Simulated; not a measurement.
**Lattice dynamics of MgSnO3 (model cell, started as cubic perovskite with Sn in the octahedra)**

Aim: the vibrations of MgSnO3 (model cell, started as cubic perovskite with Sn in the octahedra), their spectra, and whether the structure is stable.

Method: DFT PBEsol, scalar-relativistic, plane waves, PAW; PAW set soft_1.

The structure was built from a prototype and need not be the compound's stable phase.

## Step 1: Set-up

The structure is cubic, space group Pm-3m (No. 221). The conventional cell has a = 4.096 Å, b = 4.096 Å, c = 4.096 Å, α = 90.00°, β = 90.00°, γ = 90.00°. Mg has 12 O at 2.90 Å nearest. Nearest to Sn lie 6 O at 2.05 Å. Nearest to O lie 2 Sn at 2.05 Å. Farther neighbours and most contacts between anions are not listed.

## Step 2: Rough relaxation

The start is far from rest, so a relaxation with loose tolerances brings it close first.

Contents of input.yaml:

```yaml
crystal:
  lattice:
    - [4.0964, 0.0, 0.0]
    - [0.0, 4.0964, 0.0]
    - [0.0, 0.0, 4.0964]
  atoms:
    - { symbol: Mg, position: [0.0, 0.0, 0.0] }
    - { symbol: Sn, position: [0.5, 0.5, 0.5] }
    - { symbol: O, position: [0.5, 0.5, 0.0] }
    - { symbol: O, position: [0.5, 0.0, 0.5] }
    - { symbol: O, position: [0.0, 0.5, 0.5] }
kpoints:
  mp_grid: { grid: [6, 6, 6] }
hamiltonian:
  xc: pbesol
  pseudopotentials: { kind: paw, paw: { folder: soft_1 }, xc_functional: pbe }
scf:
  occupations: { method: gaussian, width: 0.1 }
output:
  forces: true
  stress: true
  eigenvalues: true
relax:
  adjacent_minimum: "off"
  f_tol: 0.05
  max_steps: 80
  cell: { stress_tol: 0.5 }
```

Launch:

```
$ dft run input.yaml --threads 8 --pin off --max-ram 16384MiB --backend cpu --events-out ev --progress --plain --runs-dir out
```

Numbers of over 12 decimals in the logs are rounded to 6 here.

The program printed:

```text
The last accepted step is kept in <dir> (removed where the run ends without a failure and the disk answers)
Engine: dft, aarch64-unknown-linux-gnu
Pseudopotentials: kind: paw
Pseudopotential: Mg, paw, valence charge 10, recommended cutoff 420 eV (normal), soft_1/Mg.paw
Pseudopotential: Sn, paw, valence charge 14, recommended cutoff 420 eV (normal), soft_1/Sn.paw
[...]
F+E_penalty+E_count = -9544.44465675 eV   max|allowed force component| = 5.808e-30 eV/Å   (the final SCF, on the basis selected at the relaxed cell)
  cell:  # Å, volume = 63.4713 Å³
    - [3.988954, 0.0, 0]
    - [0, 3.988954, 0.0]
    - [0, 0.0, 3.988954]
  atoms:
    - { symbol: Mg, position: [0, 0, 0] }
    - { symbol: Sn, position: [0.5, 0.5, 0.5] }
    - { symbol: O, position: [0.5, 0.5, 0] }
    - { symbol: O, position: [0.5, 0, 0.5] }
    - { symbol: O, position: [0, 0.5, 0.5] }
[key lines of the parts left out:]
SCF converged after 6 iterations
Free energy (F): -9544.444657 eV
Fermi energy:    8.232629 eV
P = ⅓ Tr σ = -0.3861 GPa (-3.861 kbar)
```

The job ended after 2.1 s (8 threads of Arm Neoverse V2, shared host; peak memory 0.4 GiB; 12 s of CPU time).

Step by step:

```tsv
step	energy less that of the first step (eV)	largest force component (eV/Å)	pressure (GPa)	volume (Å³)
1	0.0000	0.0000	-11.29	68.74
2	-0.2123	0.0000	1.13	62.99
3	-0.2127	0.0000	-0.16	63.47
4*	-0.2058	0.0000	-0.39	63.47
```

Relaxation steps marked * repeat the geometry before them on a plane-wave basis chosen anew for their cell, so energy and pressure can jump there.

Forces are held to the 48 operations that the run works with; a distortion that breaks them can't arise in this run.

```tsv
conventional cell, symmetrised	before	after	change
a (Å)	4.096	3.989	-2.6 %
b (Å)	4.096	3.989	-2.6 %
c (Å)	4.096	3.989	-2.6 %
volume (Å³/atom)	13.75	12.69	-7.7 %
```

The relaxed structure:

```cif
data_structure
_symmetry_space_group_name_H-M 'P 1'
_symmetry_Int_Tables_number 1
_cell_length_a 3.9890
_cell_length_b 3.9890
_cell_length_c 3.9890
_cell_angle_alpha 90.000
_cell_angle_beta 90.000
_cell_angle_gamma 90.000
_cell_volume 63.47
loop_
_atom_site_label
_atom_site_type_symbol
_atom_site_fract_x
_atom_site_fract_y
_atom_site_fract_z
_atom_site_occupancy
Mg1 Mg 0.00000 0.00000 0.00000 1
Sn2 Sn 0.50000 0.50000 0.50000 1
O3 O 0.50000 0.50000 0.00000 1
O4 O 0.50000 0.00000 0.50000 1
O5 O 0.00000 0.50000 0.50000 1
```

Numbers from this step:

```yaml
pressure: -0.3861 GPa
gap_on_the_k_mesh: 0.9612 eV
volume_per_atom: 12.69 Å³
direct_gap_on_mesh: 2.078 eV
```

In this step the volume went from 13.75 to 12.69 Å³/atom.

## Step 3: Relaxation

The cell and atoms are relaxed, since residual forces and stress would shift the frequencies.

Edit input.yaml of step 2 so:

```diff
@@ -2,5 +2,5 @@
   lattice:
-    - [4.0964, 0.0, 0.0]
-    - [0.0, 4.0964, 0.0]
-    - [0.0, 0.0, 4.0964]
+    - [3.9889542722, 0.0, 0.0]
+    - [0.0, 3.9889542722, 0.0]
+    - [0.0, 0.0, 3.9889542722]
   atoms:
@@ -17,3 +17,3 @@
 scf:
-  occupations: { method: gaussian, width: 0.1 }
+  occupations: { method: gaussian, width: 0.02 }
 output:
@@ -22,6 +22,10 @@
   eigenvalues: true
+  write_density: true
+  write_potential: true
+  elf: true
+  volumetric_format: npy
 relax:
   adjacent_minimum: "off"
-  f_tol: 0.05
+  f_tol: 0.005
   max_steps: 80
-  cell: { stress_tol: 0.5 }
+  cell: { stress_tol: 0.05 }
```

The program printed:

```text
[...]
Crystal: 5 atoms, lattice volume = 63.471 Å³
Basis set: ecut = 420 eV, 1237 PW (Γ), exchange–correlation on 54×54×54 points (8 copies of the dense FFT grid, shifted against one another)
Bands: 26, of which v1, the nominal top of the filled ones, is band 21 counted from 1 (20 counted from 0)
Symmetry: 48 space group operations
[...]
k-points: 20 of 216
[...]
SCF iter   1: F=—  HF=-9544.732393 eV  |F-HF|=—  |Δ(HF+E_count)|=         —  Δρ=6.60e-2  dr2=2.03e0  ethr=3.10e-3  ⟨swp⟩=6.2  Hψ=2587  notcnv=0
[...]
SCF iter   7: F=-9544.444657 eV  HF=-9544.444657 eV  |F-HF|=2.31e-8  |Δ(HF+E_count)|=   2.77e-7  Δρ=8.76e-6  dr2=3.37e-8  ethr=2.38e-10  ⟨swp⟩=14.8  Hψ=4134  notcnv=0
SCF 1 converged in 7 iterations: F = -9544.444657 eV  dr2 = 3.37e-8
[...]
relax step   1: F+E_penalty+E_count = -9544.44465673 eV  Δ(F+E_penalty+E_count) = +0.000e0 eV  max|allowed force component| = 2.765e-29 eV/Å  Δτ_max = 0.0000 Å  P = -0.386 GPa  Ω = 63.471 Å³  (7 SCF iters, dr2 threshold 1.00e-7 eV, accepted)
Crystal: 5 atoms, lattice volume = 63.325 Å³
[...]
SCF iter   6: F=-9544.445147 eV  HF=-9544.445147 eV  |F-HF|=5.82e-11  |Δ(HF+E_count)|=  3.20e-10  Δρ=3.31e-7  dr2=7.20e-11  ethr=2.74e-12  ⟨swp⟩=5.9  Hψ=2982  notcnv=0
SCF 2 converged in 6 iterations: F = -9544.445147 eV  dr2 = 7.20e-11
relax step   2: F+E_penalty+E_count = -9544.44514716 eV  Δ(F+E_penalty+E_count) = -4.904e-4 eV  max|allowed force component| = 1.287e-29 eV/Å  Δτ_max = 0.0000 Å  P = +0.006 GPa  Ω = 63.325 Å³  energy of the carried Pulay correction = +3.160e-4 eV  (6 SCF iters, dr2 threshold 3.73e-7 eV, accepted)
[...]
SCF iter   8: F=-9544.444965 eV  HF=-9544.444965 eV  |F-HF|=1.82e-12  |Δ(HF+E_count)|=  3.64e-12  Δρ=3.87e-10  dr2=4.19e-17  ethr=1.00e-12  ⟨swp⟩=3.0  Hψ=1581  notcnv=0
SCF 3 converged in 8 iterations: F = -9544.444965 eV  dr2 = 4.19e-17
relax step   3: F+E_penalty+E_count = -9544.44496478 eV  Δ(F+E_penalty+E_count) = +1.824e-4 eV  max|allowed force component| = 6.153e-30 eV/Å  Δτ_max = 0.0000 Å  P = -0.003 GPa  Ω = 63.325 Å³  stress off target by 2.70e-3 GPa  SCF on the basis re-selected at this cell (its energy is not comparable with the rows above)  (8 SCF iters)
[...]
SCF converged after 8 iterations
Free energy (F): -9544.444965 eV
[...]
Internal energy: -9544.444965 eV  (E = F + TS)
E sigma→0 (E₀):  -9544.444965 eV
Fermi energy:    8.258029 eV
[...]
--- Stress (GPa, compression-positive) ---
       -0.002695       0.000000      -0.000000
        0.000000      -0.002695       0.000000
        0.000000       0.000000      -0.002695
  P = ⅓ Tr σ = -0.0027 GPa (-0.027 kbar)
--- Band table (eV; the first three rows and the last of 20) ---
  k-point 0: bands = [... 17 lower, 6.5374, 6.6503, 6.6503, 6.6503, 8.7445, 10.3816, 16.7264, 16.7264, ... 1 higher]
  k-point 1: bands = [... 17 lower, 6.4735, 6.5249, 6.6202, 6.6202, 9.5782, 11.1055, 15.8278, 17.1628, ... 1 higher]
  k-point 2: bands = [... 17 lower, 6.2590, 6.2905, 6.6275, 6.6275, 10.9605, 12.7742, 14.5181, 17.0779, ... 1 higher]
  k-point 19: bands = [... 17 lower, 7.1932, 7.7711, 7.7711, 7.7711, 10.4172, 15.2963, 15.2963, 15.2963, ... 1 higher]
--- Relaxed structure (2 steps of the walk, 2 accepted, 1 SCFs on fresh bases) ---
[...]
cell:  # Å, volume = 63.3245 Å³
    - [3.985878, 0, 0.0]
    - [0, 3.985878, 0.0]
    - [0.0, 0.0, 3.985878]
  atoms:
    - { symbol: Mg, position: [0, 0, 0] }
    - { symbol: Sn, position: [0.5, 0.5, 0.5] }
    - { symbol: O, position: [0.5, 0.5, 0] }
    - { symbol: O, position: [0.5, 0, 0.5] }
    - { symbol: O, position: [0, 0.5, 0.5] }
```

The job ended after 1.9 s (8 threads; peak memory 0.39 GiB; 9.2 s of CPU time).

Little changed from the start: no atom moved by 0.005 Å and no cell edge by 0.1 %.

This step gave:

```yaml
pressure: -0.002695 GPa
gap_on_the_k_mesh: 0.9735 eV
volume_per_atom: 12.66 Å³
direct_gap_on_mesh: 2.094 eV
```

Electrostatic potential energy in the ac plane at fractional y = 0.500, with atoms of Sn and O within 0.2 Å of it. With pseudopotentials it is smooth inside the atoms' cores, unlike the true potential.

Ten even steps from '0' (-32 eV) to '9' (13 eV), each cell a mean:
```
99999400159999
99999732489999
99999876789999
99998643468999
46885333336885
01573379734741
00463599933620
01563489734730
34775245336874
89987533358999
99998766789999
99999754589999
99999410169999
99998300049999
```
Columns run along a (4.0 Å; values clipped at the 3rd and 97th percentile), rows up along c (4.0 Å). Atoms in or near the plane, at fractional coordinates: Sn at (0.50, 0.50), O at (0.50, 0.00), O at (0.00, 0.50).

Valence density in the ac plane at fractional y = 0.500, with atoms of Sn and O within 0.2 Å of it. It is the smooth field of the valence electrons, not physical close to the nuclei.

Values in e/Å³, 14 rows by 14 columns, each cell a mean:
```
 0  0  0  0  1  2  5  6  4  1  0  0  0  0
 0  0  0  0  0  1  2  3  2  1  0  0  0  0
 0  0  0  0  0  1  1  1  1  0  0  0  0  0
 1  0  0  0  0  0  1  1  1  0  0  0  0  0
 2  1  1  0  0  1  3  4  2  1  0  0  1  1
 5  4  1  1  1  4  7  9  6  2  1  1  2  4
 8  5  2  1  1  5 10 12  9  4  1  1  3  6
 6  4  2  1  1  4  8 10  7  3  1  1  2  5
 3  2  1  0  1  2  4  5  4  1  0  1  1  2
 1  1  0  0  0  1  1  1  1  0  0  0  0  1
 0  0  0  0  0  0  1  1  1  0  0  0  0  0
 0  0  0  0  0  1  2  2  1  1  0  0  0  0
 0  0  0  0  1  2  4  5  4  1  0  0  0  0
 0  0  0  0  1  3  6  8  5  2  1  0  0  0
```
Columns run along a (4.0 Å), rows up along c (4.0 Å). Atoms in or near the plane, at fractional coordinates: Sn at (0.50, 0.50), O at (0.50, 0.00), O at (0.00, 0.50).

ELF in the ac plane at fractional y = 0.500, with atoms of Sn and O within 0.2 Å of it. It is the smooth field of the valence electrons, not physical close to the nuclei.

Ten even steps from '_' (0.00) to '@' (0.81), each cell a mean:
```
____..==%%@@%%**%%@@##--____
..____::**@@@@@@@@%%++..____
==--....::++******==::....--
%%##==....::::::::::..::++##
@@@@##--::::......::::==%%@@
##@@@@==::..______..::**@@%%
==##@@++::________..::**@@**
**%%@@==::________..::**@@%%
@@@@%%--::..____..::::++@@@@
@@%%++::..::::::::::..::**%%
++==....::--==++==--....::==
::..__..++%%@@@@@@##==..__..
____..==%%@@%%##@@@@##--____
____::++@@@@**==##@@%%==..__
```
Columns run along a (4.0 Å), rows up along c (4.0 Å). Atoms in or near the plane, at fractional coordinates: Sn at (0.50, 0.50), O at (0.50, 0.00), O at (0.00, 0.50).

In this step the volume went from 12.69 to 12.66 Å³/atom.

## Step 4: Relaxing to small forces for the phonons, k-mesh 8×8×8

Phonons need a cell at rest on their own settings, so the relaxation is repeated with tight tolerances on forces and stress, using the mesh and the filling of the phonon run that follows.

Contents of input.yaml:

```yaml
crystal:
  lattice:
    - [3.9858775945, 0.0, 0.0]
    - [0.0, 3.9858775945, 0.0]
    - [0.0, 0.0, 3.9858775945]
  atoms:
    - { symbol: Mg, position: [0.0, 0.0, 0.0] }
    - { symbol: Sn, position: [0.5, 0.5, 0.5] }
    - { symbol: O, position: [0.5, 0.5, 0.0] }
    - { symbol: O, position: [0.5, 0.0, 0.5] }
    - { symbol: O, position: [0.0, 0.5, 0.5] }
kpoints:
  mp_grid: { grid: [8, 8, 8] }
hamiltonian:
  xc: pbesol
  pseudopotentials: { kind: paw, paw: { folder: soft_1 }, xc_functional: pbe }
scf:
  occupations: { method: fixed }
output:
  forces: true
  stress: true
  eigenvalues: true
relax:
  adjacent_minimum: "off"
  f_tol: 0.001
  max_steps: 60
  cell: { stress_tol: 0.01 }
```

The program printed:

```text
[...]
Crystal: 5 atoms, lattice volume = 63.325 Å³
Basis set: ecut = 420 eV, 1237 PW (Γ), exchange–correlation on 54×54×54 points (8 copies of the dense FFT grid, shifted against one another)
Bands: 26, of which v1, the nominal top of the filled ones, is band 21 counted from 1 (20 counted from 0)
Symmetry: 48 space group operations
[...]
k-points: 35 of 512
[...]
--- Relaxed structure (1 steps of the walk, 1 accepted, 1 SCFs on fresh bases) ---
[...]
cell:  # Å, volume = 63.3245 Å³
    - [3.9858775945, 0.0, 0.0]
    - [0.0, 3.9858775945, 0.0]
    - [0.0, 0.0, 3.9858775945]
  atoms:
    - { symbol: Mg, position: [0.0, 0.0, 0.0] }
    - { symbol: Sn, position: [0.5, 0.5, 0.5] }
    - { symbol: O, position: [0.5, 0.5, 0.0] }
    - { symbol: O, position: [0.5, 0.0, 0.5] }
    - { symbol: O, position: [0.0, 0.5, 0.5] }
[key lines of the parts left out:]
SCF converged after 6 iterations
Free energy (F): -9544.445128 eV
Fermi energy:    7.770923 eV
P = ⅓ Tr σ = 0.0001 GPa (0.001 kbar)
```

Run time: 1.6 s. Hardware: 8 threads; peak memory 0.42 GiB.

Little changed from the start: no atom moved by 0.005 Å and no cell edge by 0.1 %.

This step gave:

```yaml
pressure: 6.02e-5 GPa
gap_on_the_k_mesh: 0.9736 eV
```

The forces vanish by symmetry and the pressure is 0.000 GPa, within the tolerances set. The cell now holds 12.66 Å³/atom.

## Step 5: A first phonon run

The phonons are first tried on the mesh that the gap suggested.

Edit input.yaml of step 4 so:

```diff
@@ -19,9 +19,6 @@
 output:
-  forces: true
-  stress: true
   eigenvalues: true
-relax:
-  adjacent_minimum: "off"
-  f_tol: 0.001
-  max_steps: 60
-  cell: { stress_tol: 0.01 }
+phonons:
+  method: dfpt
+  dielectric: true
+  rigid_motions: translations
```

The program printed:

```text
[...]
Crystal: 5 atoms, lattice volume = 63.325 Å³
Basis set: ecut = 420 eV, 1237 PW (Γ), exchange–correlation on 54×54×54 points (8 copies of the dense FFT grid, shifted against one another)
Bands: 26, of which v1, the nominal top of the filled ones, is band 21 counted from 1 (20 counted from 0)
Symmetry: 48 space group operations
k-points: 170 of 512 (irreducible under 2 space group operations, time reversal used)
[...]
optical modes at Γ + LO–TO along q̂ = [1.0000, 0.0000, 0.0000]:
      ω (cm⁻¹)  modes    IR ((D/Å)²/amu)
[...]
optical modes at Γ + LO–TO along q̂ = [0.0000, 1.0000, 0.0000]:
      ω (cm⁻¹)  modes    IR ((D/Å)²/amu)
[...]
optical modes at Γ + LO–TO along q̂ = [0.0000, 0.0000, 1.0000]:
      ω (cm⁻¹)  modes    IR ((D/Å)²/amu)
[...]
230.33      2             4.6175
        315.57      1             9.1920
        777.94      2            27.1374
        858.54      1            20.0111
[key lines of the parts left out:]
SCF converged after 10 iterations
Free energy (F): -9544.445128 eV
Fermi energy:    7.770920 eV
```

Wall time 37 s (8 threads); peak memory 1.3 GiB; 4.3 min of CPU time.

This step gave:

* sum-rule residual before enforcement: 1.25e-4 eV/Å²
* miss of the charge sum rule: 0.004468 e
* estimated error of the dielectric tensor: 0.01322
* estimated error of the Born charges: 0.01892 e
* point group: m-3m
* highest optical mode at the zone centre (no LO-TO term): 777.9 cm⁻¹
* lowest optical zone-centre mode: -249.3 cm⁻¹
* mean high-frequency dielectric constant: 4.292
* largest Born charge (third of the trace): 3.969 e
* top of the zone-centre spectrum with the field: 858.5 cm⁻¹

The highest optical mode at Γ without the field comes at 777.9 cm⁻¹, but the log warns of the mesh: “the force constants stand on the 8×8×8 k-mesh, whose period is 13.32 times the interband length at k = (0.0000, 0.0000, 0.0000), direct gap 2.094 eV, under 14: take them and everything formed from them as unconverged”.

## Step 6: Tight relaxation, k-mesh 12×12×12

The k mesh is raised to 12×12×12 since a zone-centre run on the first mesh warned that it was too coarse for the force constants, and the cell is relaxed again on it.

input.yaml, the sections that differ from step 5:

```yaml
kpoints:
  mp_grid: { grid: [12, 12, 12] }
output:
  forces: true
  stress: true
  eigenvalues: true
  write_density: true
  write_potential: true
  elf: true
  volumetric_format: npy
relax:
  adjacent_minimum: "off"
  f_tol: 0.001
  max_steps: 60
  cell: { stress_tol: 0.01 }
# crystal, hamiltonian, scf: as in step 5
# phonons: removed
```

The program printed:

```text
[...]
Crystal: 5 atoms, lattice volume = 63.325 Å³
Basis set: ecut = 420 eV, 1237 PW (Γ), exchange–correlation on 54×54×54 points (8 copies of the dense FFT grid, shifted against one another)
Bands: 26, of which v1, the nominal top of the filled ones, is band 21 counted from 1 (20 counted from 0)
Symmetry: 48 space group operations
[...]
k-points: 84 of 1728
[...]
--- Relaxed structure (1 steps of the walk, 1 accepted, 1 SCFs on fresh bases) ---
[...]
cell:  # Å, volume = 63.3245 Å³
    - [3.9858775945, 0.0, 0.0]
    - [0.0, 3.9858775945, 0.0]
    - [0.0, 0.0, 3.9858775945]
  atoms:
    - { symbol: Mg, position: [0.0, 0.0, 0.0] }
    - { symbol: Sn, position: [0.5, 0.5, 0.5] }
    - { symbol: O, position: [0.5, 0.5, 0.0] }
    - { symbol: O, position: [0.5, 0.0, 0.5] }
    - { symbol: O, position: [0.0, 0.5, 0.5] }
[key lines of the parts left out:]
SCF converged after 6 iterations
Free energy (F): -9544.445063 eV
Fermi energy:    7.770896 eV
P = ⅓ Tr σ = 0.0006 GPa (0.006 kbar)
```

The job ended after 3.3 s (8 threads; peak memory 0.47 GiB).

Little changed from the start: no atom moved by 0.005 Å and no cell edge by 0.1 %.

Numbers from this step:

| Quantity | Value |
| --- | --- |
| pressure | 6.22e-4 GPa |

The forces vanish by symmetry and the pressure is 0.001 GPa, within the tolerances set. The cell now holds 12.66 Å³/atom.

(Part 1 of 2 ends here.)

[Logs are printed without paths, hosts, clocks, repeated set-up lines and the standing remarks that a program may print on its own settings, such as how far it seeks lower states.]

[Hosts, paths, dates, database ids (printed as entryN), source tags and the programs' standing remarks are cut or masked in the printed files.]
